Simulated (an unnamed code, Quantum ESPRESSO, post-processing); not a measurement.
# Cd(0001), 6 layers: vacuum level and surface dipole, part 5 of 6

Aim: the work function of each face of Cd(0001), 6 layers, and how it moves with functional, pseudopotentials and boundary condition.

Quantum ESPRESSO 7.5; plane-wave DFT, PBE, GBRV ultrasoft pseudopotentials; geometry and cross-check by the unnamed code with PAW datasets.

So far. Step 12 (Electrostatic potential): The upper face goes from 3.786 eV (PBE, GBRV) to 3.898 eV, a change of +0.112 eV.

**13. Ground state: PW91, GBRV ultrasoft**

Level of this step: plane-wave DFT, PW91, GBRV ultrasoft pseudopotentials made under PBE (Quantum ESPRESSO 7.5). input_dft overrides the functional of the files.

The input, gbrv-pw91.in:

```
&control
  prefix = 'gbrv-pw91'
  outdir = './out'
  pseudo_dir = './pseudo'
  calculation = 'scf'
  tprnfor = .true.
/
&system
  ibrav = 0
  nat = 6
  ntyp = 1
  ecutwfc = 40
  ecutrho = 200
  input_dft = 'pw91'
  occupations = 'smearing'
  smearing = 'mv'
  degauss = 0.02
/
&electrons
  conv_thr = 1e-07
  mixing_beta = 0.4
  electron_maxstep = 120
  mixing_mode = 'local-TF'
/
ATOMIC_SPECIES
  Cd  112.4140  cd_pbe_v1.uspp.F.UPF
CELL_PARAMETERS angstrom
  2.98000000001292 0.00000000000000 0.00000000000000
  1.49000000000646 2.58075570328881 0.00000000000000
  0.00000000000000 0.00000000000000 30.05070000000000
ATOMIC_POSITIONS crystal
  Cd  0.666666666667 0.666666666667 0.257341309418
  Cd  -0.000000000000 0.000000000000 0.354467647103
  Cd  0.666666666667 0.666666666667 0.453243352100
  Cd  0.000000000000 0.000000000000 0.546756647900
  Cd  0.666666666667 0.666666666667 0.645532352976
  Cd  -0.000000000000 0.000000000000 0.742658679315
K_POINTS automatic
  12 12 1 0 0 0
```

Run with:

```bash
$ OMP_NUM_THREADS=1 mpirun -n 4 pw.x -nk 4 -in gbrv-pw91.in > gbrv-pw91.out
```

Log:

```text
[banner, memory and clock lines left out]
Program PWSCF v.7.5 starts
[citation notice left out]

[...]
Message from routine setup:
[...]
bravais-lattice index     =            0
     lattice parameter (alat)  =       5.6314  a.u.
     unit-cell volume          =    1559.6040 (a.u.)^3
     number of atoms/cell      =            6
     number of atomic types    =            1
     number of electrons       =        72.00
     number of Kohn-Sham states=           43
     kinetic-energy cutoff     =      40.0000  Ry
     charge density cutoff     =     200.0000  Ry
     scf convergence threshold =      1.0E-07
     mixing beta               =       0.4000
     number of iterations used =            8  local-TF  mixing
     Exchange-correlation= PW91
                           (   1   4   2   2   0   0   0)

[...]
PseudoPot. # 1 for Cd read from file:
     ./pseudo/cd_pbe_v1.uspp.F.UPF
     Pseudo is Ultrasoft + core correction, Zval = 12.0
     Generated by new atomic code, or converted to UPF format
     Using radial grid of  889 points,  6 beta functions with:
                l(1) =   0
                l(2) =   0
                l(3) =   1
                l(4) =   1
                l(5) =   2
                l(6) =   2
     Q(r) pseudized with  6 coefficients,  rinner =    1.000   1.000   1.000
                                                       1.000   1.000

     atomic species   valence    mass     pseudopotential
     Cd               12.00   112.41400     Cd( 1.00)

     12 Sym. Ops., with inversion, found ( 6 have fractional translation)

[...]
number of k points=    19  Marzari-Vanderbilt smearing, width (Ry)=  0.0200
[...]
Dense  grid:    74607 G-vectors     FFT dimensions: (  27,  27, 256)

     Smooth grid:    53437 G-vectors     FFT dimensions: (  24,  24, 240)

     Check: negative core charge=   -0.000001

     Initial potential from superposition of free atoms

     starting charge      68.9998, renormalised to      72.0000

     negative rho (up, down):  1.373E-01 0.000E+00
     Starting wfcs are   54 randomized atomic wfcs

     Self-consistent Calculation

     iteration #  1     ecut=    40.00 Ry     beta= 0.40
     Davidson diagonalization with overlap
     ethr =  1.00E-02,  avg # of iterations =  4.2

     negative rho (up, down):  1.327E-01 0.000E+00

     total energy              =    -689.31225808 Ry
     estimated scf accuracy    <       0.98246794 Ry

     iteration #  2     ecut=    40.00 Ry     beta= 0.40
[...]
negative rho (up, down):  1.389E-01 0.000E+00

[...]
total energy              =    -689.16134975 Ry
     estimated scf accuracy    <       0.38510435 Ry

     iteration #  3     ecut=    40.00 Ry     beta= 0.40
[...]
negative rho (up, down):  1.511E-01 0.000E+00

[...]
total energy              =    -689.24154494 Ry
     estimated scf accuracy    <       0.01957290 Ry

     iteration #  4     ecut=    40.00 Ry     beta= 0.40
[...]
negative rho (up, down):  1.734E-01 0.000E+00

[...]
total energy              =    -689.24225101 Ry
     estimated scf accuracy    <       0.01003360 Ry

     iteration #  5     ecut=    40.00 Ry     beta= 0.40
[...]
negative rho (up, down):  1.521E-01 0.000E+00

[...]
total energy              =    -689.23971655 Ry
     estimated scf accuracy    <       0.00856932 Ry

     iteration #  6     ecut=    40.00 Ry     beta= 0.40
[...]
negative rho (up, down):  1.462E-01 0.000E+00

[...]
total energy              =    -689.23904825 Ry
     estimated scf accuracy    <       0.00511453 Ry

[...]
iteration # 11     ecut=    40.00 Ry     beta= 0.40
[...]
negative rho (up, down):  1.340E-01 0.000E+00

[...]
total energy              =    -689.23857020 Ry
     estimated scf accuracy    <       0.00001877 Ry

     iteration # 12     ecut=    40.00 Ry     beta= 0.40
[...]
negative rho (up, down):  1.339E-01 0.000E+00

[...]
total energy              =    -689.23857591 Ry
     estimated scf accuracy    <       0.00000244 Ry

     iteration # 13     ecut=    40.00 Ry     beta= 0.40
[...]
negative rho (up, down):  1.339E-01 0.000E+00

[...]
total energy              =    -689.23857660 Ry
     estimated scf accuracy    <       0.00000031 Ry

     iteration # 14     ecut=    40.00 Ry     beta= 0.40
[...]
negative rho (up, down):  1.339E-01 0.000E+00

[...]
End of self-consistent calculation

          k = 0.0000 0.0000 0.0000 (  6703 PWs)   bands (ev):

    -5.0424  -4.9317  -4.8710  -4.8501  -4.7372  -4.7364  -4.4611  -4.4611
    -4.4373  -4.4373  -4.3412  -4.3412  -4.3404  -4.3404  -4.2244  -4.2244
    -4.2244  -4.2244  -3.8838  -3.8838  -3.7759  -3.7759  -3.7269  -3.7162
    -3.7162  -3.6992  -3.6992  -3.5889  -3.5889  -3.5885  -3.5885  -3.2044
    -2.6762  -1.6730  -0.6538   0.6191   2.4396   4.0280   5.6918   7.4843
     8.3998   9.2407   9.3461

          k = 0.0000 0.0962 0.0000 (  6679 PWs)   bands (ev):

    -4.9716  -4.8607  -4.8006  -4.7816  -4.6680  -4.6676  -4.4871  -4.4623
    -4.3986  -4.3761  -4.3672  -4.3657  -4.2792  -4.2785  -4.2499  -4.2497
    -4.1626  -4.1626  -3.9525  -3.9015  -3.8767  -3.7935  -3.7876  -3.7806
    -3.7281  -3.7059  -3.6818  -3.6730  -3.5957  -3.5951  -3.5412  -3.0271
    -2.4933  -1.4987  -0.4903   0.7515   2.6785   4.2232   5.8717   7.6451
     8.5597   9.4060   9.5056

[...]
the Fermi energy is     4.8993 ev

!    total energy              =    -689.23857677 Ry
     estimated scf accuracy    <       0.00000002 Ry
     smearing contrib. (-TS)   =      -0.00088467 Ry
     internal energy E=F+TS    =    -689.23769210 Ry

     The total energy is F=E-TS. E is the sum of the following terms:
     one-electron contribution =   -4164.53987913 Ry
     hartree contribution      =    2138.03775713 Ry
     xc contribution           =    -237.06069315 Ry
     ewald contribution        =    1574.32512305 Ry

     convergence has been achieved in  14 iterations

     negative rho (up, down):  1.339E-01 0.000E+00

     Forces acting on atoms (cartesian axes, Ry/au):

     atom    1 type  1   force =     0.00000000    0.00000000   -0.00048417
     atom    2 type  1   force =     0.00000000    0.00000000   -0.00042146
     atom    3 type  1   force =     0.00000000   -0.00000000   -0.00508949
     atom    4 type  1   force =     0.00000000    0.00000000    0.00508949
     atom    5 type  1   force =     0.00000000    0.00000000    0.00042146
     atom    6 type  1   force =     0.00000000    0.00000000    0.00048417

     Total force =     0.007255     Total SCF correction =     0.000383

[...]
```

Numbers from this step:

- free energy: -9377.5686 eV
- Fermi energy: 4.899 eV

**14. Electrostatic potential**

The input, gbrv-pw91.pot.in:

```
&inputpp
  prefix = 'gbrv-pw91'
  outdir = './out'
  filplot = 'gbrv-pw91.pot.dat'
  plot_num = 11
/
```

Run with:

```bash
$ OMP_NUM_THREADS=1 mpirun -n 4 pp.x -in gbrv-pw91.pot.in > gbrv-pw91.pot.out
```

Read from the output:

| Quantity | Value |
| --- | --- |
| work function of the upper face | 3.819 eV |
| slope of the potential above | 5.16e-4 eV/Å |
| upper vacuum line continued to the top atoms, over the Fermi level | 3.817 eV |
| work function of the lower face | 3.819 eV |
| slope of the potential below | -3.18e-4 eV/Å |
| lower vacuum line continued to the bottom atoms, over the Fermi level | 3.818 eV |

The upper face goes from 3.786 eV (PBE, GBRV) to 3.819 eV, a change of +0.034 eV.

**15. All levels side by side**

All levels:

| level | upper face (eV) | lower face (eV) | dipole (e Å) | CPU time (s) |
| --- | --- | --- | --- | --- |
| QE PBE GBRV, periodic | 3.786 | 3.786 | - | - |
| QE PBE GBRV, ESM bc1 | 3.784 | 3.784 | - | - |
| QE RPBE GBRV ultrasoft, periodic | 3.62 | 3.62 | - | - |
| QE PBEsol GBRV ultrasoft, periodic | 3.898 | 3.898 | - | - |
| QE PW91 GBRV ultrasoft, periodic | 3.819 | 3.819 | - | - |
| unnamed-code PBE PAW, sawtooth (time of the whole relaxation) | 3.788 | 3.788 | 3.89e-6 | 84.19 |

The times are CPU seconds on a shared host.

**16. Ground state, with K_POINTS = [8, 8, 1]**

How much does a setting matter? One run is repeated with a change.

Level of this step: plane-wave DFT, PBE, GBRV ultrasoft pseudopotentials (Quantum ESPRESSO 7.5).

The input, esm.w0.in:

```
&control
  prefix = 'esm.w0'
  outdir = './out'
  pseudo_dir = './pseudo'
  calculation = 'scf'
  tprnfor = .true.
/
&system
  ibrav = 0
  nat = 6
  ntyp = 1
  ecutwfc = 40
  ecutrho = 200
  occupations = 'smearing'
  smearing = 'mv'
  degauss = 0.02
  assume_isolated = 'esm'
  esm_bc = 'bc1'
/
&electrons
  conv_thr = 1e-07
  mixing_beta = 0.4
  electron_maxstep = 120
  mixing_mode = 'local-TF'
/
ATOMIC_SPECIES
  Cd  112.4140  cd_pbe_v1.uspp.F.UPF
CELL_PARAMETERS angstrom
  2.98000000001292 0.00000000000000 0.00000000000000
  1.49000000000646 2.58075570328881 0.00000000000000
  0.00000000000000 0.00000000000000 30.05070000000000
ATOMIC_POSITIONS crystal
  Cd  0.666666666667 0.666666666667 -0.242658684949
  Cd  -0.000000000000 0.000000000000 -0.145532347263
  Cd  0.666666666667 0.666666666667 -0.046756642266
  Cd  0.000000000000 0.000000000000 0.046756653534
  Cd  0.666666666667 0.666666666667 0.145532358610
  Cd  -0.000000000000 0.000000000000 0.242658684949
K_POINTS automatic
  8 8 1 0 0 0
```

Run with:

```bash
$ OMP_NUM_THREADS=1 mpirun -n 4 pw.x -nk 4 -in esm.w0.in > esm.w0.out
```

Log:

```text
[banner, memory and clock lines left out]
Program PWSCF v.7.5 starts
[citation notice left out]

[...]
Message from routine setup:
[...]
bravais-lattice index     =            0
     lattice parameter (alat)  =       5.6314  a.u.
     unit-cell volume          =    1559.6040 (a.u.)^3
     number of atoms/cell      =            6
     number of atomic types    =            1
     number of electrons       =        72.00
     number of Kohn-Sham states=           43
     kinetic-energy cutoff     =      40.0000  Ry
     charge density cutoff     =     200.0000  Ry
     scf convergence threshold =      1.0E-07
     mixing beta               =       0.4000
     number of iterations used =            8  local-TF  mixing
     Exchange-correlation= SLA  PW   PBE  PBE
                           (   1   4   3   4   0   0   0)

     Effective Screening Medium Method
     Boundary Conditions: Vacuum-Slab-Vacuum
     total charge in unit cell        =   0.0000
     grid points for fit at edges     =        4

[...]
PseudoPot. # 1 for Cd read from file:
     ./pseudo/cd_pbe_v1.uspp.F.UPF
     Pseudo is Ultrasoft + core correction, Zval = 12.0
     Generated by new atomic code, or converted to UPF format
     Using radial grid of  889 points,  6 beta functions with:
                l(1) =   0
                l(2) =   0
                l(3) =   1
                l(4) =   1
                l(5) =   2
                l(6) =   2
     Q(r) pseudized with  6 coefficients,  rinner =    1.000   1.000   1.000
                                                       1.000   1.000

     atomic species   valence    mass     pseudopotential
     Cd               12.00   112.41400     Cd( 1.00)

     12 Sym. Ops., with inversion, found ( 6 have fractional translation)

[...]
number of k points=    10  Marzari-Vanderbilt smearing, width (Ry)=  0.0200
[...]
Dense  grid:    74607 G-vectors     FFT dimensions: (  27,  27, 256)

     Smooth grid:    53437 G-vectors     FFT dimensions: (  24,  24, 240)

     Check: negative core charge=   -0.000001

     Initial potential from superposition of free atoms

     starting charge      68.9998, renormalised to      72.0000

     negative rho (up, down):  1.373E-01 0.000E+00
     Starting wfcs are   54 randomized atomic wfcs

     Self-consistent Calculation

     iteration #  1     ecut=    40.00 Ry     beta= 0.40
     Davidson diagonalization with overlap
     c_bands:  2 eigenvalues not converged
     ethr =  1.00E-02,  avg # of iterations =  4.4

     Threshold (ethr) on eigenvalues was too large:
     Diagonalizing with lowered threshold

     Davidson diagonalization with overlap
     c_bands:  4 eigenvalues not converged
     ethr =  7.04E-04,  avg # of iterations =  9.5

     negative rho (up, down):  1.339E-01 0.000E+00

     total energy              =    -688.39380115 Ry
     estimated scf accuracy    <       0.71056905 Ry

     iteration #  2     ecut=    40.00 Ry     beta= 0.40
[...]
negative rho (up, down):  1.397E-01 0.000E+00

[...]
total energy              =    -688.16477395 Ry
     estimated scf accuracy    <       0.37881339 Ry

     iteration #  3     ecut=    40.00 Ry     beta= 0.40
[...]
c_bands:  1 eigenvalues not converged
[...]
negative rho (up, down):  1.521E-01 0.000E+00

[...]
total energy              =    -688.29028436 Ry
     estimated scf accuracy    <       0.03307565 Ry

     iteration #  4     ecut=    40.00 Ry     beta= 0.40
[...]
c_bands:  3 eigenvalues not converged
     c_bands:  4 eigenvalues not converged
[...]
negative rho (up, down):  1.586E-01 0.000E+00

[...]
total energy              =    -688.30881593 Ry
     estimated scf accuracy    <       0.01121374 Ry

     iteration #  5     ecut=    40.00 Ry     beta= 0.40
[...]
c_bands:  2 eigenvalues not converged
[...]
negative rho (up, down):  1.547E-01 0.000E+00

[...]
total energy              =    -688.31527233 Ry
     estimated scf accuracy    <       0.00369153 Ry

     iteration #  6     ecut=    40.00 Ry     beta= 0.40
[...]
negative rho (up, down):  1.439E-01 0.000E+00

[...]
total energy              =    -688.31212554 Ry
     estimated scf accuracy    <       0.00946494 Ry

[...]
iteration # 12     ecut=    40.00 Ry     beta= 0.40
[...]
c_bands:  1 eigenvalues not converged
     c_bands:  1 eigenvalues not converged
     c_bands:  1 eigenvalues not converged
[...]
negative rho (up, down):  1.340E-01 0.000E+00

[...]
total energy              =    -688.32154501 Ry
     estimated scf accuracy    <       0.00001364 Ry

     iteration # 13     ecut=    40.00 Ry     beta= 0.40
[...]
negative rho (up, down):  1.341E-01 0.000E+00

[...]
total energy              =    -688.32157246 Ry
     estimated scf accuracy    <       0.00001740 Ry

     iteration # 14     ecut=    40.00 Ry     beta= 0.40
[...]
negative rho (up, down):  1.341E-01 0.000E+00

[...]
total energy              =    -688.32154224 Ry
     estimated scf accuracy    <       0.00000263 Ry

     iteration # 15     ecut=    40.00 Ry     beta= 0.40
[...]
negative rho (up, down):  1.341E-01 0.000E+00

[...]
End of self-consistent calculation

          k = 0.0000 0.0000 0.0000 (  6703 PWs)   bands (ev):

   -13.6258 -13.5596 -13.5424 -13.4924 -13.4399 -13.4229 -13.0444 -13.0444
   -13.0210 -13.0210 -12.9896 -12.9896 -12.9895 -12.9895 -12.9570 -12.9570
   -12.9556 -12.9556 -12.4632 -12.4632 -12.4019 -12.4019 -12.3832 -12.3832
   -12.3366 -12.3331 -12.3331 -12.2859 -12.2859 -12.2721 -12.2721 -11.8767
   -11.3692 -10.3395  -9.3179  -8.0280  -6.2430  -4.6532  -2.9878  -1.2453
    -0.6862   0.2054   0.3319

          k = 0.0000 0.1443 0.0000 (  6682 PWs)   bands (ev):

   -13.4857 -13.4190 -13.4023 -13.3555 -13.3069 -13.2956 -13.0968 -13.0627
   -13.0377 -13.0368 -13.0009 -12.9961 -12.9067 -12.8864 -12.8526 -12.8525
   -12.8216 -12.8201 -12.6053 -12.5557 -12.5350 -12.5165 -12.5029 -12.4661
   -12.4460 -12.4352 -12.4109 -12.3488 -12.2972 -12.2778 -11.9615 -11.4896
   -10.9663  -9.9537  -8.9546  -7.7241  -5.7117  -4.2208  -2.5869  -0.8863
    -0.3284   0.5755   0.6906

[...]
the Fermi energy is    -3.8561 ev

!    total energy              =    -688.32151206 Ry
     estimated scf accuracy    <       0.00000006 Ry
     smearing contrib. (-TS)   =       0.00006201 Ry
     internal energy E=F+TS    =    -688.32157407 Ry

     The total energy is F=E-TS. E is the sum of the following terms:
     one-electron contribution =   25717.66026383 Ry
     hartree contribution      =  -12826.17623902 Ry
     xc contribution           =    -236.15264096 Ry
     ewald contribution        =  -13343.65295793 Ry

     convergence has been achieved in  15 iterations

     negative rho (up, down):  1.341E-01 0.000E+00

     Forces acting on atoms (cartesian axes, Ry/au):

     atom    1 type  1   force =    -0.00000000   -0.00000000   -0.00301071
     atom    2 type  1   force =     0.00000000    0.00000000    0.00655131
     atom    3 type  1   force =     0.00000000    0.00000000   -0.00582546
     atom    4 type  1   force =     0.00000000   -0.00000000    0.00582546
     atom    5 type  1   force =    -0.00000000   -0.00000000   -0.00655131
     atom    6 type  1   force =     0.00000000    0.00000000    0.00301071

     Total force =     0.013109     Total SCF correction =     0.001012

[...]
```

The changed values were drawn from a wide range, not chosen for quality; the comparison shows what they did here together.

Beside the run it was changed from:

| quantity | this run | unchanged run | difference |
| --- | --- | --- | --- |
| vacuum line at the upper end of the cell, over the Fermi level (eV) | 3.856 | 3.784 | 0.072 |
| vacuum line at the lower end of the cell, over the Fermi level (eV) | 3.856 | 3.784 | 0.072 |
| free energy (eV) | -9365.091 | -9365.241 | 0.15 |
| SCF iterations | 15 | 18 |  |

The free energy moves by +25 meV an atom.

Levels move by up to 72 meV, so the change matters at the level of the results.

(Continued in part 6 of 6.)

[Logs are printed without paths, hosts, clocks, repeated set-up lines and the standing remarks that a program may print on its own settings, such as how far it seeks lower states.]

[Hosts, paths, dates, database ids (printed as entryN), source tags and the programs' standing remarks are cut or masked in the printed files.]

[Maps of the electrostatic potential energy from the unnamed code leave out the sawtooth potential of an applied field or a dipole correction, so their vacuum need not be flat; planar profiles and work functions include it.]
